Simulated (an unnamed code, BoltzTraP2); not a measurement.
## AlGaAs2 (invented, started as CuAu-ordered zincblende): deformation potentials from strained cells

Aim: how do the band edges of AlGaAs2 (invented, started as CuAu-ordered zincblende) move and split under small strains? The cell was relaxed beforehand at this level; its volume lies 2.4 % over that of the starting entry.

Method: DFT PBEsol, scalar-relativistic, plane waves, PAW, in the unnamed code.

### 1. Starting point

It takes space group P-4m2 (No. 115, tetragonal). Conventional cell: a = 4.009 Å, b = 4.009 Å, c = 5.662 Å, α = 90.00°, β = 90.00°, γ = 90.00°. Al has 4 As at 2.45 Å nearest. Nearest to Ga lie 4 As at 2.45 Å. Nearest to As lie 2 Al at 2.45 Å and 2 Ga at 2.45 Å. Farther neighbours are not listed.

### 2. Tighter thresholds

The runs that follow take small differences, which need a base closer to rest than an ordinary relaxation gives.

Input file input.yaml:

```yaml
crystal:
  lattice:
    - [4.0094913991, 0.0, 0.0]
    - [0.0, 4.0094913991, 0.0]
    - [0.0, 0.0, 5.6621462724]
  atoms:
    - { symbol: Al, position: [0.0, 0.0, 0.0] }
    - { symbol: Ga, position: [0.5, 0.5, 0.5] }
    - { symbol: As, position: [0.0, 0.5, 0.2498196109] }
    - { symbol: As, position: [0.5, 0.0, 0.7501803891] }
kpoints:
  mp_grid: { grid: [8, 8, 6] }
hamiltonian:
  xc: pbesol
scf:
  occupations: { method: fixed }
output:
  forces: true
  stress: true
  eigenvalues: true
relax:
  adjacent_minimum: "off"
  f_tol: 0.001
  max_steps: 60
  cell: { stress_tol: 0.01 }
```

Run with:

```console
$ dft run input.yaml --threads 2 --pin off --max-ram 5120MiB --backend cpu --events-out ev --progress --plain --runs-dir out
```

Numbers of over 12 decimals in the logs are rounded to 6 here.

The program printed:

```text
Engine: dft, x86_64-unknown-linux-gnu
Pseudopotentials: kind: paw
Pseudopotential: Al, paw, valence charge 3, recommended cutoff 420 eV (normal), Al.paw
Pseudopotential: Ga, paw, valence charge 13, recommended cutoff 420 eV (normal), Ga.paw
Pseudopotential: As, paw, valence charge 15, recommended cutoff 420 eV (normal), As.paw
Functional definition: PBEsol
  exchange = pbesol_x
[...]
F+E_penalty+E_count = -13895.28408970 eV   max|allowed force component| = 1.327e-4 eV/Å   (the final SCF, on the basis selected at the relaxed cell)
  cell:  # Å, volume = 91.0396 Å³
    - [4.009779, 0, 0]
    - [0, 4.009779, 0.0]
    - [0, 0.0, 5.662256]
  atoms:
    - { symbol: Al, position: [0, 0, 0.0] }
    - { symbol: Ga, position: [0.5, 0.5, 0.5] }
    - { symbol: As, position: [0, 0.5, 0.249831] }
    - { symbol: As, position: [0.5, 0, 0.750169] }
[key lines of the parts left out:]
SCF converged after 6 iterations
Free energy (F): -13895.284090 eV
Fermi energy:    7.084777 eV
P = ⅓ Tr σ = 0.0017 GPa (0.017 kbar)
```

Run time: 7.1 s. Hardware: 2 threads of AMD EPYC 9R45, shared host; peak memory 0.5 GiB.

Little changed from the start: no atom moved by 0.005 Å and no cell edge by 0.1 %.

Numbers from this step:

* free energy: -13895.2841 eV
* pressure: 0.001663 GPa
* energy per atom: -3473.8210 eV
* volume per atom: 22.76 Å³
* VBM k: 0, 0, 0
* CBM k: 0, 0, 0
* gap on the ground-state mesh: 1.008 eV
* direct gap on the ground-state mesh: 1.008 eV

### 3. Curvature at the band edges

The curvature is taken from levels at small steps around each extremum, in 13 directions and at two step lengths.

Input file input.yaml:

```yaml
crystal:
  lattice:
    - [4.0097788811, 0.0, 0.0]
    - [0.0, 4.0097788811, 0.0]
    - [0.0, 0.0, 5.6622563322]
  atoms:
    - { symbol: Al, position: [0.0, 0.0, 0.0] }
    - { symbol: Ga, position: [0.5, 0.5, 0.5] }
    - { symbol: As, position: [0.0, 0.5, 0.2498308781] }
    - { symbol: As, position: [0.5, 0.0, 0.7501691219] }
kpoints:
  mp_grid: { grid: [8, 8, 6] }
hamiltonian:
  xc: pbesol
scf:
  occupations: { method: gaussian, width: 0.01 }
  n_extra_bands: 10
output:
  eigenvalues: true
  eigenstates:
    kpoints:
      - [0.0, 0.0, 0.0]
      - [0.005105409, 0.0, 0.0]
      - [0.0, 0.005105409, 0.0]
      - [0.0, 0.0, 0.007209409]
      - [0.003610069, 0.003610069, 0.0]
      - [0.003610069, -0.003610069, 0.0]
      - [0.003610069, 0.0, 0.005097822]
      - [0.003610069, 0.0, -0.005097822]
      [... 204 more points cut here ...]
checkpoint:
  read: start.run
  write: ck
  compress: false
  write_wavefunctions: false
  write_every: 100000
```

The program printed:

```text
Warning: checkpoint.read: basis.xc_grid differs: saved 2, current 1 (points along each axis for each point of the dense box; where the key is left out runs that use forces, runs that use the stress, dielectric runs by a finite field, finite-displacement phonons, runs of phonons.displacement_patterns under a GGA or a meta-GGA, phonons by method: dfpt, dielectric runs by the response, runs on support functions, runs on [...]
[...]
--- Band table (eV; the first three rows and the last of 60) ---
  k-point 0: bands = [... 19 lower, 4.6638, 7.0445, 7.0848, 7.0848, 8.0928, 8.4967, 9.1629, 11.0651, ... 6 higher]
  k-point 1: bands = [... 19 lower, 4.7685, 6.0868, 6.8001, 6.8001, 8.4125, 9.0679, 9.5483, 10.7097, ... 6 higher]
  k-point 2: bands = [... 19 lower, 5.0738, 5.0738, 6.2005, 6.2005, 8.7211, 9.7629, 10.0243, 10.5299, ... 6 higher]
  k-point 59: bands = [... 19 lower, 3.6393, 3.8174, 4.0003, 4.0003, 11.4840, 11.4840, 11.8809, 12.4871, ... 6 higher]
[key lines of the parts left out:]
SCF converged after 3 iterations
Free energy (F): -13895.284119 eV
Fermi energy:    7.588808 eV
```

Run time: 8.9 s. Hardware: 2 threads; peak memory 0.61 GiB.

Numbers from this step:

```
gap                             : 1.008 eV
least direct gap at the extrema : 1.008 eV
```

Principal masses from central differences at 0.008 and 0.03 1/Å; none where several bands meet, where no mass tensor could be fitted or where the gap at the point is too small for a parabola. Band extrema:

| band | point | k1 | k2 | k3 | valleys in the zone | degeneracy | E - E_VBM (eV) | direct gap there (eV) | m1 (m_e) | m2 (m_e) | m3 (m_e) | DOS mass of one valley (m_e) | conductivity mass (m_e) | non-parabolicity (1/eV) |
| --- | --- | --- | --- | --- | --- | --- | --- | --- | --- | --- | --- | --- | --- | --- |
| conduction | Γ | 0 | 0 | 0 | 1 | 1 | 1.008 | 1.008 | 0.0683 | 0.0683 | 0.105 | 0.0787 | 0.0772 | 1.5 |
| conduction | R | 0 | -0.5 | -0.5 | 2 | 1 | 1.017 | 1.945 | 0.0973 | 0.138 | 0.283 | 0.156 | 0.142 | 0.68 |
| conduction | M | -0.5 | -0.5 | 0 | 1 | 2 | 1.355 | 3.742 | - | - | - | - | - | - |
| valence | Γ | 0 | 0 | 0 | 1 | 2 | 0 | 1.008 | - | - | - | - | - | - |

The refined gap is 1.008 eV, within a few meV of the value on the ground-state mesh.

### 4. Strained cell: uniform, +0.5 %

Uniform scaling of the cell gives the volume potentials and the stiffness against it.

The cell differs from the one that the last finished run ended in (a 4.010 → 4.030 Å, b 4.010 → 4.030 Å, c 5.662 → 5.691 Å).

Input file input.yaml:

```yaml
crystal:
  lattice:
    - [4.0298277755, 0.0, 0.0]
    - [0.0, 4.0298277755, 0.0]
    - [0.0, 0.0, 5.6905676138]
  atoms:
    - { symbol: Al, position: [0.0, 0.0, 0.0] }
    - { symbol: Ga, position: [0.5, 0.5, 0.5] }
    - { symbol: As, position: [0.0, 0.5, 0.2498308781] }
    - { symbol: As, position: [0.5, 0.0, 0.7501691219] }
kpoints:
  mp_grid: { grid: [6, 6, 4] }
hamiltonian:
  xc: pbesol
scf:
  occupations: { method: gaussian, width: 0.01 }
  n_extra_bands: 8
output:
  forces: true
  stress: true
  eigenvalues: true
  eigenstates:
    kpoints:
      - [0.0, 0.0, 0.0]
      - [0.0, 0.5, 0.5]
      - [0.5, 0.0, 0.5]
      - [0.5, 0.5, 0.0]
      - [0.0, 0.0, 0.0]
  write_potential: true
  volumetric_format: npy
relax:
  adjacent_minimum: "off"
  f_tol: 0.002
  max_steps: 30
```

The program printed:

```text
[...]
k-point 29: bands = [... 19 lower, 3.5274, 3.6969, 3.8799, 3.8799, 11.2981, 11.2981, 11.6229, 12.2381, ... 4 higher]
--- Relaxed structure (2 steps of the walk, 2 accepted, 0 SCFs on fresh bases) ---
  F+E_penalty+E_count = -13895.26832012 eV   max|allowed force component| = 4.416e-4 eV/Å
  atoms:
    - { symbol: Al, position: [0, 0.0, 0.0] }
    - { symbol: Ga, position: [0.5, 0.5, 0.5] }
    - { symbol: As, position: [0, 0.5, 0.249755] }
    - { symbol: As, position: [0.5, 0.0, 0.750245] }
[key lines of the parts left out:]
SCF converged after 4 iterations
Free energy (F): -13895.268320 eV
Fermi energy:    7.364821 eV
P = ⅓ Tr σ = -1.0316 GPa (-10.316 kbar)
```

The job ended after 3.1 s (2 threads; peak memory 0.45 GiB; 5.9 s of CPU time).

Hardly anything moved in the relaxation; the energy changed by under 0.2 meV an atom.

From the run's Fermi level; bands 1 to 23 are filled. Levels at the listed points:

| k1 | k2 | k3 | band 21 (eV) | band 22 (eV) | band 23 (eV) | band 24 (eV) | band 25 (eV) | band 26 (eV) |
| --- | --- | --- | --- | --- | --- | --- | --- | --- |
| 0 | 0 | 0 | -0.4965 | -0.4583 | -0.4583 | 0.4582 | 0.9743 | 1.6 |
| 0 | 0.5 | 0.5 | -1.451 | -1.382 | -1.372 | 0.5144 | 1.47 | 3.992 |
| 0.5 | 0 | 0.5 | -1.451 | -1.382 | -1.372 | 0.5144 | 1.47 | 3.992 |
| 0.5 | 0.5 | 0 | -2.829 | -2.829 | -2.807 | 0.9211 | 0.9211 | 0.9856 |
| 0 | 0 | 0 | -0.4965 | -0.4583 | -0.4583 | 0.4582 | 0.9743 | 1.6 |

The pressure is -1.03 GPa.

### 5. Strained cell: uniform, -0.5 %

The opposite sign, so that central differences cancel the even orders.

The cell differs from the one that the last finished run ended in (a 4.030 → 3.990 Å, b 4.030 → 3.990 Å, c 5.691 → 5.634 Å).

input.yaml: that of step 4 with these lines changed.

```diff
@@ -2,5 +2,5 @@
   lattice:
-    - [4.0298277755, 0.0, 0.0]
-    - [0.0, 4.0298277755, 0.0]
-    - [0.0, 0.0, 5.6905676138]
+    - [3.9897299867, 0.0, 0.0]
+    - [0.0, 3.9897299867, 0.0]
+    - [0.0, 0.0, 5.6339450505]
   atoms:
```

The program printed:

```text
[...]
Crystal: 4 atoms, lattice volume = 89.681 Å³
Basis set: ecut = 420 eV, 1739 PW (Γ), exchange–correlation on 54×54×80 points (8 copies of the dense FFT grid, shifted against one another)
Bands: 31, of which v1, the nominal top of the filled ones, is band 23 counted from 1 (22 counted from 0)
Symmetry: 8 space group operations
[...]
--- Relaxed structure (2 steps of the walk, 2 accepted, 0 SCFs on fresh bases) ---
  F+E_penalty+E_count = -13895.26824756 eV   max|allowed force component| = 6.302e-4 eV/Å
  atoms:
    - { symbol: Al, position: [0.0, 0.0, 0.0] }
    - { symbol: Ga, position: [0.500000, 0.500000, 0.5] }
    - { symbol: As, position: [0.0, 0.500000, 0.2498308781] }
    - { symbol: As, position: [0.500000, 0.0, 0.7501691219] }
[key lines of the parts left out:]
SCF converged after 3 iterations
Free energy (F): -13895.268248 eV
Fermi energy:    7.801546 eV
P = ⅓ Tr σ = 1.0967 GPa (10.967 kbar)
```

It took 2.8 s on 2 threads; peak memory 0.45 GiB; 5.3 s of CPU time.

Hardly anything moved in the relaxation; the energy changed by under 0.2 meV an atom.

From the run's Fermi level; bands 1 to 23 are filled. Levels at the listed points:

| k1 | k2 | k3 | band 21 (eV) | band 22 (eV) | band 23 (eV) | band 24 (eV) | band 25 (eV) | band 26 (eV) |
| --- | --- | --- | --- | --- | --- | --- | --- | --- |
| 0 | 0 | 0 | -0.5747 | -0.5297 | -0.5297 | 0.5643 | 0.8574 | 1.569 |
| 0 | 0.5 | 0.5 | -1.557 | -1.489 | -1.474 | 0.5297 | 1.507 | 3.931 |
| 0.5 | 0 | 0.5 | -1.557 | -1.489 | -1.474 | 0.5297 | 1.507 | 3.931 |
| 0.5 | 0.5 | 0 | -2.986 | -2.986 | -2.957 | 0.7963 | 0.7963 | 0.899 |
| 0 | 0 | 0 | -0.5747 | -0.5297 | -0.5297 | 0.5643 | 0.8574 | 1.569 |

The pressure is 1.10 GPa.

### 6. Strained cell: along x, +0.5 %

A stretch along x gives the potentials and stresses for that axis.

The cell differs from the one that the last finished run ended in (a 3.990 → 4.030 Å, b 3.990 → 4.010 Å, c 5.634 → 5.662 Å).

input.yaml: that of step 5 with these lines changed.

```diff
@@ -2,5 +2,5 @@
   lattice:
-    - [3.9897299867, 0.0, 0.0]
-    - [0.0, 3.9897299867, 0.0]
-    - [0.0, 0.0, 5.6339450505]
+    - [4.0298277755, 0.0, 0.0]
+    - [0.0, 4.0097788811, 0.0]
+    - [0.0, 0.0, 5.6622563322]
   atoms:
```

The program printed:

```text
[...]
Crystal: 4 atoms, lattice volume = 91.495 Å³
Basis set: ecut = 420 eV, 1799 PW (Γ), exchange–correlation on 54×54×80 points (8 copies of the dense FFT grid, shifted against one another)
Bands: 31, of which v1, the nominal top of the filled ones, is band 23 counted from 1 (22 counted from 0)
Symmetry: 4 space group operations
[...]
k-point 47: bands = [... 19 lower, 3.6031, 3.7777, 3.9602, 3.9605, 11.4314, 11.4456, 11.8132, 12.4237, ... 4 higher]
--- Relaxed structure (3 steps of the walk, 3 accepted, 0 SCFs on fresh bases) ---
  F+E_penalty+E_count = -13895.27198357 eV   max|allowed force component| = 1.110e-3 eV/Å
  atoms:
    - { symbol: Al, position: [0.0, 0.0, -0.000360676] }
    - { symbol: Ga, position: [0.5, 0.5, 0.499639] }
    - { symbol: As, position: [0.0, 0.5, 0.250129] }
    - { symbol: As, position: [0.5, 0.0, 0.750592] }
[key lines of the parts left out:]
SCF converged after 4 iterations
Free energy (F): -13895.271984 eV
Fermi energy:    7.521240 eV
P = ⅓ Tr σ = -0.3558 GPa (-3.558 kbar)
```

Elapsed: 5.8 s, on 2 threads; peak memory 0.48 GiB.

No atom moved by 0.005 Å in the relaxation.

From the run's Fermi level; bands 1 to 23 are filled. Levels at the listed points:

| k1 | k2 | k3 | band 21 (eV) | band 22 (eV) | band 23 (eV) | band 24 (eV) | band 25 (eV) | band 26 (eV) |
| --- | --- | --- | --- | --- | --- | --- | --- | --- |
| 0 | 0 | 0 | -0.5271 | -0.5184 | -0.479 | 0.479 | 0.914 | 1.564 |
| 0 | 0.5 | 0.5 | -1.494 | -1.459 | -1.411 | 0.4837 | 1.447 | 3.937 |
| 0.5 | 0 | 0.5 | -1.485 | -1.42 | -1.403 | 0.5303 | 1.491 | 3.971 |
| 0.5 | 0.5 | 0 | -2.888 | -2.888 | -2.864 | 0.869 | 0.8748 | 0.9529 |
| 0 | 0 | 0 | -0.5271 | -0.5184 | -0.479 | 0.479 | 0.914 | 1.564 |

### 7. Strained cell: along x, -0.5 %

The opposite sign, so that central differences cancel the even orders.

The cell differs from the one that the last finished run ended in (a 4.030 → 3.990 Å).

input.yaml: that of step 6 with these lines changed.

```diff
@@ -2,3 +2,3 @@
   lattice:
-    - [4.0298277755, 0.0, 0.0]
+    - [3.9897299867, 0.0, 0.0]
     - [0.0, 4.0097788811, 0.0]
```

The program printed:

```text
[...]
Crystal: 4 atoms, lattice volume = 90.584 Å³
Basis set: ecut = 420 eV, 1787 PW (Γ), exchange–correlation on 54×54×80 points (8 copies of the dense FFT grid, shifted against one another)
Bands: 31, of which v1, the nominal top of the filled ones, is band 23 counted from 1 (22 counted from 0)
Symmetry: 4 space group operations
[...]
--- Relaxed structure (3 steps of the walk, 3 accepted, 0 SCFs on fresh bases) ---
  F+E_penalty+E_count = -13895.27174241 eV   max|allowed force component| = 9.865e-4 eV/Å
  atoms:
    - { symbol: Al, position: [0, 0, 0.000369166] }
    - { symbol: Ga, position: [0.500000, 0.5, 0.500371] }
    - { symbol: As, position: [0, 0.5, 0.249475] }
    - { symbol: As, position: [0.500000, 0, 0.749786] }
[key lines of the parts left out:]
SCF converged after 4 iterations
Free energy (F): -13895.271742 eV
Fermi energy:    7.664329 eV
P = ⅓ Tr σ = 0.3539 GPa (3.539 kbar)
```

The job ended after 5.9 s (2 threads; peak memory 0.49 GiB; 11 s of CPU time).

No atom moved by 0.005 Å in the relaxation.

From the run's Fermi level; bands 1 to 23 are filled. Levels at the listed points:

| k1 | k2 | k3 | band 21 (eV) | band 22 (eV) | band 23 (eV) | band 24 (eV) | band 25 (eV) | band 26 (eV) |
| --- | --- | --- | --- | --- | --- | --- | --- | --- |
| 0 | 0 | 0 | -0.5664 | -0.5318 | -0.4906 | 0.5217 | 0.8941 | 1.583 |
| 0 | 0.5 | 0.5 | -1.502 | -1.457 | -1.433 | 0.5374 | 1.507 | 3.932 |
| 0.5 | 0 | 0.5 | -1.543 | -1.473 | -1.465 | 0.4906 | 1.464 | 3.93 |
| 0.5 | 0.5 | 0 | -2.949 | -2.948 | -2.922 | 0.8208 | 0.8267 | 0.9109 |
| 0 | 0 | 0 | -0.5664 | -0.5318 | -0.4906 | 0.5217 | 0.8941 | 1.583 |

[end of part 1 of 2]

[Launcher and loader lines and one remark on files are left out of these logs.]

[Logs are printed without paths, hosts, clocks, repeated set-up lines and the standing remarks that a program may print on its own settings, such as how far it seeks lower states.]

[Hosts, paths, dates, database ids (printed as entryN), source tags and the programs' standing remarks are cut or masked in the printed files.]
